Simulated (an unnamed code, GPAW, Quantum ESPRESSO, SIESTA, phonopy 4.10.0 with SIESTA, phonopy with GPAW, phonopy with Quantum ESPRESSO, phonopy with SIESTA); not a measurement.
# Ba3Mo (Fm-3m): modes at Γ in several programs, part 2 of 2

Is this structure of Ba3Mo (Fm-3m) stable at the zone centre, and do the programs agree?

Quantum ESPRESSO 7.5; DFT LDA, scalar-relativistic, plane waves, JTH PAW pseudopotentials (first level; the others are named where they enter).

So far, highest optical zone-centre mode (no LO-TO term) (cm⁻¹): step 5 (from forces to phonons, Quantum ESPRESSO LDA (own cell)) 88; step 8 (force constants by phonopy, GPAW LDA (own cell)) 87.4.

The structure was built from a prototype and need not be the compound's stable phase.

## 11. Force constants by phonopy, SIESTA PBEsol TZP (continued)

No LO-TO term; unit eigenvectors of the mass-weighted matrix. Modes at Γ, with each element's share of the kinetic energy:

```
mode  frequency (cm⁻¹)  symmetry  Mo %  Ba %
   1               0.0       T1u    19    81
   2               0.0       T1u    19    81
   3               0.0       T1u    19    81
   4             116.4       T1u    54    46
   5             116.4       T1u    54    46
   6             116.4       T1u    54    46
   7             163.9       T2g     0   100
   8             163.9       T2g     0   100
   9             163.9       T2g     0   100
  10             169.3       T1u    27    73
  11             169.3       T1u    27    73
  12             169.3       T1u    27    73
```

Displacements in mode 4 (116.4 cm⁻¹), the largest set to 1:
```
Mo1  1.00  0.05 -0.61
Ba2 -0.77 -0.04  0.47
Ba3  0.03  0.00 -0.02
Ba4  0.03  0.00 -0.02
```

Displacements in mode 7 (163.9 cm⁻¹), the largest set to 1:
```
Mo1  0.00  0.00  0.00
Ba2  0.00  0.00  0.00
Ba3  0.00  0.00  1.00
Ba4  0.00  0.00 -1.00
```

The highest optical mode goes from 88 cm⁻¹ in the first level to 169 cm⁻¹ in the same cell, which was relaxed with LDA and not with PBEsol.

## 12. Side by side: Quantum ESPRESSO LDA JTH PAW 40 (own cell) and SIESTA PBEsol TZP

Numbers from this step:

```
root-mean-square difference : 91.98 cm⁻¹
largest difference          : 100.5 cm⁻¹
```

Optical modes, paired by symmetry label. Frequencies side by side, by row:

```
q (reciprocal lattice)  mode  Quantum ESPRESSO LDA JTH PAW 40 (own cell) (cm⁻¹)  SIESTA PBEsol TZP (cm⁻¹)
                 0 0 0     4                                              15.89                     116.4
                 0 0 0     5                                              15.89                     116.4
                 0 0 0     6                                              15.89                     116.4
                 0 0 0     7                                              70.79                     163.9
                 0 0 0     8                                              70.79                     163.9
                 0 0 0     9                                              70.79                     163.9
                 0 0 0    10                                                 88                     169.3
                 0 0 0    11                                                 88                     169.3
                 0 0 0    12                                                 88                     169.3
```

The largest difference on the solved modes is 100.5 cm⁻¹, 114 % of the first level's highest frequency, on a mode that goes from 16 to 116 cm⁻¹.

## 13. Forces on displaced atoms, GPAW LDA dzp

Atomic orbitals (dzp) on a grid make a smaller and less complete basis than plane waves.

This step: DFT LDA, scalar-relativistic, numerical atomic orbitals (dzp), GPAW PAW setups (GPAW 26.7.0).

forces.py

```python
import os
import numpy as np
from ase.io import read, write
from gpaw import GPAW, FermiDirac
from glob import glob
from ase.parallel import parprint, world

def calculator(label):
    return GPAW(mode='lcao', basis='dzp', h=0.14, xc='LDA', kpts={'size': (10, 10, 10), 'gamma': True},
                occupations=FermiDirac(0.1), convergence={'density': 1e-7}, maxiter=200, txt=label + '.txt')

forces = []
for name in sorted(glob('POSCAR-*')):
    atoms = read(name, format='vasp')
    atoms.calc = calculator(name.replace('POSCAR', 'disp'))
    forces.append(atoms.get_forces())
    parprint(name, 'energy', round(atoms.get_potential_energy(), 6), 'eV  largest force', round(float(abs(forces[-1]).max()), 5), 'eV/A', flush=True)
if world.rank == 0:
    np.save('forces.npy', np.array(forces))
```

POSCAR

```
Mo Ba
 1.0000000000000000
    -4.0164853999999988    0.0000000000000000    4.0164853999999988
     0.0000000000000000    4.0164853999999988    4.0164853999999997
    -4.0164853999999988    4.0164853999999979    0.0000000000000000
 Mo  Ba 
   1   3
Direct
 -0.0000000000000000  0.0000000000000000  0.0000000000000000
  0.4999999999999999  0.5000000000000000  0.5000000000000001
  0.7500000000000001  0.7499999999999999  0.7499999999999999
  0.2499999999999999  0.2500000000000000  0.2500000000000001
```

displace.py

```python
import phonopy
from phonopy.interface.calculator import read_crystal_structure, write_supercells_with_displacements

cell, info = read_crystal_structure('POSCAR', interface_mode='vasp')
ph = phonopy.Phonopy(cell, supercell_matrix=[1, 1, 1], primitive_matrix='P')
ph.generate_displacements(distance=0.02)
write_supercells_with_displacements('vasp', ph.supercell, ph.supercells_with_displacements)
ph.save('phonopy_disp.yaml')
print(len(ph.supercells_with_displacements), 'displaced supercells of', len(ph.supercell), 'atoms')
```

Run with:

```console
python displace.py
mpirun -n 4 gpaw python forces.py
```

The run was cut off at its time limit.

The time allotted to this level ran out, so this level gives no phonons.

## 14. The ladder

Results are set side by side.

Optical modes at the zone centre, no LO-TO term. Levels:

```
                                     level  volume (Å³/atom)  highest (cm⁻¹)  median (cm⁻¹)  lowest optical (cm⁻¹)  imaginary modes
Quantum ESPRESSO LDA JTH PAW 40 (own cell)              32.4              88           70.8                   15.9                0
                   GPAW LDA 600 (own cell)             32.28            87.4           70.5                   13.5                0
                         SIESTA PBEsol TZP              32.4           169.3          163.9                  116.4                0
```

The highest mode spans 87.4 to 169.3 cm⁻¹ over the rows.

## 15. Summary of results

| Item | Value |
| --- | --- |
| space group after relaxation | Fm-3m |
| highest and lowest optical mode, Quantum ESPRESSO LDA JTH PAW 40 (own cell) | 88 and 16 cm⁻¹ |
| highest and lowest optical mode, GPAW LDA 600 (own cell) | 87 and 14 cm⁻¹ |
| highest and lowest optical mode, SIESTA PBEsol TZP | 169 and 116 cm⁻¹ |
| highest optical zone-centre mode (no LO-TO term) (first level) | 88 cm⁻¹ |

With Quantum ESPRESSO LDA the optical modes of Ba3Mo at the zone centre run from 16 to 88 cm⁻¹, so it is stable at Γ. In the first level's cell, SIESTA PBEsol TZP misses Quantum ESPRESSO LDA JTH PAW 40 by 105 % of its highest frequency (root mean square). Each in its own relaxed cell, GPAW LDA 600 misses Quantum ESPRESSO LDA JTH PAW 40 by 1.6 % of its highest frequency (root mean square). GPAW LDA 600 (own cell) and SIESTA PBEsol TZP stand 106 % apart by the same measure. The levels ran on unlike k meshes (10×10×10 and 8×8×8), which enters the differences in a metal. Where modes are paired by rank, a crossing of modes can hide larger changes than these shares show. No phonons were obtained from GPAW LDA dzp. No row of the table has an imaginary mode at the zone centre; other wavevectors were not solved. These are harmonic frequencies at zero temperature: anharmonic shifts and linewidths and thermal expansion are left out. Spin-orbit coupling is left out, which can matter for the heavy elements here. In a metal the frequencies hang on the k mesh and the smearing, most of all near Kohn anomalies. The unnamed code's run uses PAW files made for PBE under another functional. The structure is a hypothetical one, built on a prototype. The electrons are smeared by 0.1 eV in the forces, which acts like an electron temperature; in a metal or semimetal, modes can move by several per cent with it and with the k mesh.

[Host names and launcher messages were left out of these logs when they were recorded.]

[Logs are printed without paths, hosts, clocks, repeated set-up lines and the standing remarks that a program may print on its own settings, such as how far it seeks lower states.]

[Hosts, paths, dates, database ids (printed as entryN), source tags and the programs' standing remarks are cut or masked in the printed files.]
